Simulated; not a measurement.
# LiBr (model cell, started as zinc blende): phonons and vibrational spectra, part 3 of 3

How does LiBr (model cell, started as zinc blende) vibrate, and is this structure a minimum?

DFT PBEsol, scalar-relativistic, plane waves, PAW; PAW set soft_1.

So far. Step 3 (Relaxing to small forces for the phonons): The forces vanish by symmetry and the pressure is 0.000 GPa, within the tolerances set. The cell now holds 24.49 Å³/atom. Step 4 (Linear response at the zone centre): Before it was imposed, the acoustic sum rule was missed by 2.4e-5 eV/Å² and the charge sum rule by 1.0e-5 e. Small misses are needed for a sound result but don't prove that mesh and cutoff are converged. The relaxed cell has a = 5.808 Å (conventional setting).

The structure was built from a prototype and need not be the compound's stable phase.

## 5. Phonons on a q mesh (continued)

The partial phonon density of states has structure finer than the step of the table below, so its rows give means over 10 cm⁻¹, whole bins alone (the curve runs from -10 to 398 cm⁻¹). Peaks (cm⁻¹: height): Br 59.3: 0.0509, 105.5: 0.0604, 290.2: 0.0114; Li 290.2: 0.148, 346.7: 0.0399.

Phonopy on the run's constants, 17x17x17 mesh, Gaussian sigma 2.9 cm-1. Interpolated from a 4×4×4 q mesh. Partial phonon density of states against wavenumber; means over each step; values in 1/cm⁻¹/cell:

```tsv
wavenumber (cm⁻¹)	Br	Li
0	1.9e-4	1.6e-5
10	0.00158	1.4e-4
20	0.00537	4.6e-4
30	0.0128	0.00105
40	0.0318	0.00253
50	0.0457	0.00348
60	0.0473	0.00339
70	0.0349	0.00225
80	0.0226	0.00129
90	0.0129	4.3e-4
100	0.0396	5.1e-4
110	0.0290	1.9e-4
120	5.9e-4	3.1e-6
130	0	0
140	0	0
150	0	0
160	0	0
170	0	0
180	0	0
190	0	0
200	0	0
210	0	0
220	0	0
230	0	0
240	0	0
250	0	0
260	0	0
270	8.0e-7	1.8e-5
280	0.00191	0.0245
290	0.00961	0.126
300	0.00227	0.0350
310	2.5e-5	4.3e-4
320	0	0
330	5.5e-7	4.0e-4
340	1.1e-4	0.0191
350	4.3e-4	0.0369
360	6.2e-4	0.0255
370	6.3e-4	0.0146
380	1.1e-4	0.00167
390	1.0e-7	2.5e-6
```

Second derivatives of the energy by pair, one row for each kind of neighbour of each atom listed. Each entry sums the pair over the periodic images of the supercell that the q mesh stands for, and in a polar crystal it holds the long-range dipole part too. Force constants by pair, by row:

```tsv
atom	neighbour	distance (Å)	third of the trace (eV/Å²)	along the pair's line (eV/Å²)
Li1	itself	0	2.382	–
Li1	Br	2.515	-0.582	-1.405
Li1	Li	4.107	-0.0026	-0.1821
Li1	Br	4.816	-0.0058	0.0727
Li1	Li	5.808	-0.0011	-0.0388
Li1	Br	6.329	0.0179	0.0722
Li1	Li	7.113	-0.0096	-0.0381
Br2	itself	0	2.866	–
Br2	Li	2.515	-0.582	-1.405
Br2	Br	4.107	-0.0471	-0.2473
Br2	Li	4.816	-0.0058	0.0727
Br2	Br	5.808	-1.00e-4	-0.0372
Br2	Li	6.329	0.0179	0.0722
Br2	Br	7.113	-0.0059	-0.0316
```

Harmonic thermodynamic functions per atom, from the density of states. Interpolated from a 4×4×4 q mesh. Thermodynamic functions, by row:

```tsv
T (K)	F_vib (meV/atom)	S (J/mol-atom/K)	C_V (J/mol-atom/K)
0	35.32	0	0
50	33.96	7.007	9.199
100	28.16	15.04	14.39
200	5.9	27.24	20.53
300	-27.14	36.05	22.72
400	-68.11	42.73	23.64
500	-115.2	48.06	24.09
600	-167.4	52.48	24.34
700	-223.8	56.24	24.5
800	-283.8	59.52	24.6
900	-347.1	62.42	24.67
1000	-413.1	65.02	24.72
```

Harmonic mean-square displacement, third of the trace. Interpolated from a 4×4×4 q mesh. Mean square displacements, by row:

```tsv
T (K)	Li1 U_eq (Å²)	Br2 U_eq (Å²)
0	0.01002	0.00349
100	0.01729	0.0115
300	0.04007	0.0332
600	0.07735	0.06614
```

Symmetry leaves 8 wavevectors to solve. The lowest mode among them, the acoustic zeros apart, lies at q = (0, 0, 0.25) and is real, 29.1 cm⁻¹.

## 6. Another isotope, element Br, natural mass 79.904 amu

An isotope changes the mass and not the force constants, so no new electronic calculation is needed; the shifts show which modes move this element.

The same force constants with the mass of Br changed from 79.904 to 80.916 u (phonopy, no LO-TO term). Both lists are sorted by frequency; levels can cross, so a row need not hold one and the same mode. Modes under 3 cm⁻¹ are left out. Isotope shifts, by row:

```tsv
q	rank	natural mass (cm⁻¹)	changed mass (cm⁻¹)
0 0 0	4	291.4	291.2
0 0 0	5	291.4	291.2
0 0 0	6	291.4	291.2
0 0 0.25	1	29.09	28.92
0 0 0.25	2	29.09	28.92
0 0 0.25	3	77.51	77.05
0 0 0.25	4	290.3	290.1
0 0 0.25	5	290.3	290.1
0 0 0.25	6	366	365.9
0 0 -0.5	1	39.71	39.48
0 0 -0.5	2	39.71	39.48
0 0 -0.5	3	112	111.3
0 0 -0.5	4	289.9	289.7
0 0 -0.5	5	289.9	289.7
0 0 -0.5	6	353.3	353.3
0 0.25 0.25	1	44.34	44.08
0 0.25 0.25	2	44.34	44.08
0 0.25 0.25	3	77.24	76.78
0 0.25 0.25	4	287.9	287.8
0 0.25 0.25	5	287.9	287.8
0 0.25 0.25	6	372.7	372.6
```

A mode of this element alone would shift by -0.63 %. The highest zone-centre frequency without the field goes from 291.4 to 291.2 cm⁻¹ (-0.1 %). The product of the frequency ratios over all optical modes at Γ is 0.998; the product rule, (m/m′)^(3k/2) (M′/M)^(3/2) with k = 1 such atoms and M the mass of the cell, gives 0.999.

## 7. Isotope substitution, element Li, natural mass 6.94 amu

The same for Li, from 6.94 to 6.02 u.

A mode of this element alone would shift by +7.41 %. The highest zone-centre frequency without the field goes from 291.4 to 311.3 cm⁻¹ (+6.8 %). The product of the frequency ratios over all optical modes at Γ is 1.219; the product rule, (m/m′)^(3k/2) (M′/M)^(3/2) with k = 1 such atoms and M the mass of the cell, gives 1.220.

## 8. Results

| Property | Result |
| --- | --- |
| space group after relaxation (within 0.01 Å) | F-43m |
| volume per atom | 24.5 Å³ |
| gap on the k-mesh | 4.85 eV |
| highest optical mode at the zone centre (no LO-TO term) | 291 cm⁻¹ |
| top of the zone-centre spectrum with the field | 377 cm⁻¹ |
| lowest optical zone-centre mode | 291 cm⁻¹ |
| mean high-frequency dielectric constant | 2.84 |
| mean static dielectric constant | 4.76 |
| largest Born charge (third of the trace) | 1.02 e |
| lowest mode on the q mesh (acoustic modes at Γ apart) | 29.1 cm⁻¹ |
| highest frequency on the path or at a solved wavevector | 377 cm⁻¹ |
| zero-point energy per atom | 35.3 meV |
| heat capacity at 300 K | 22.7 J/(mol atoms K) |
| vibrational entropy at 300 K | 36.1 J/(mol atoms K) |
| Debye temperature (second moment) | 422 K |
| imaginary modes on the 4×4×4 q mesh | none |

What this shows: The structure is a minimum as far as tested: no mode is imaginary at the 8 irreducible wavevectors of the 4×4×4 mesh, and the softest away from the acoustic zeros lies at 29 cm⁻¹. Without the field, the optical modes at Γ form one degenerate level at 291 cm⁻¹. The highest mode in this list at Γ, 291.4 cm⁻¹, is mostly motion of Li (92 % of the kinetic energy). With the macroscopic field of the longitudinal modes the top of the zone-centre spectrum lies at 377 cm⁻¹, against 291 cm⁻¹ without it. Lattice motion raises the mean dielectric constant from 2.84 to 4.759. The strongest infrared line is at 291 cm⁻¹. Averaged over orientations, the strongest Raman line at 532 nm and 300 K is at 291 cm⁻¹, among the modes without the field; their longitudinal partners can be Raman active too. On the path and the mesh, the widest gap between branches runs from 112 to 285 cm⁻¹. The program warns that the interpolation holds no quadrupole term, so branches close to Γ can be off in this crystal. The PAW files were made for PBE and serve the other functionals too. The starting cell was built on a prototype and not taken from a measurement, so the phase need not exist. These are harmonic frequencies at zero temperature: anharmonic shifts, linewidths and thermal expansion are left out.

Cost of the run (DFPT phonons, PBEsol, LiBr, 2 atoms, k-mesh 8×8×8, cutoff 420 eV, q-mesh 4×4×4): 38 s of wall time on 4 threads of Arm Neoverse V2, shared host.

[Logs are printed without paths, hosts, clocks, repeated set-up lines and the standing remarks that a program may print on its own settings, such as how far it seeks lower states.]

[Hosts, paths, dates, database ids (printed as entryN), source tags and the programs' standing remarks are cut or masked in the printed files.]
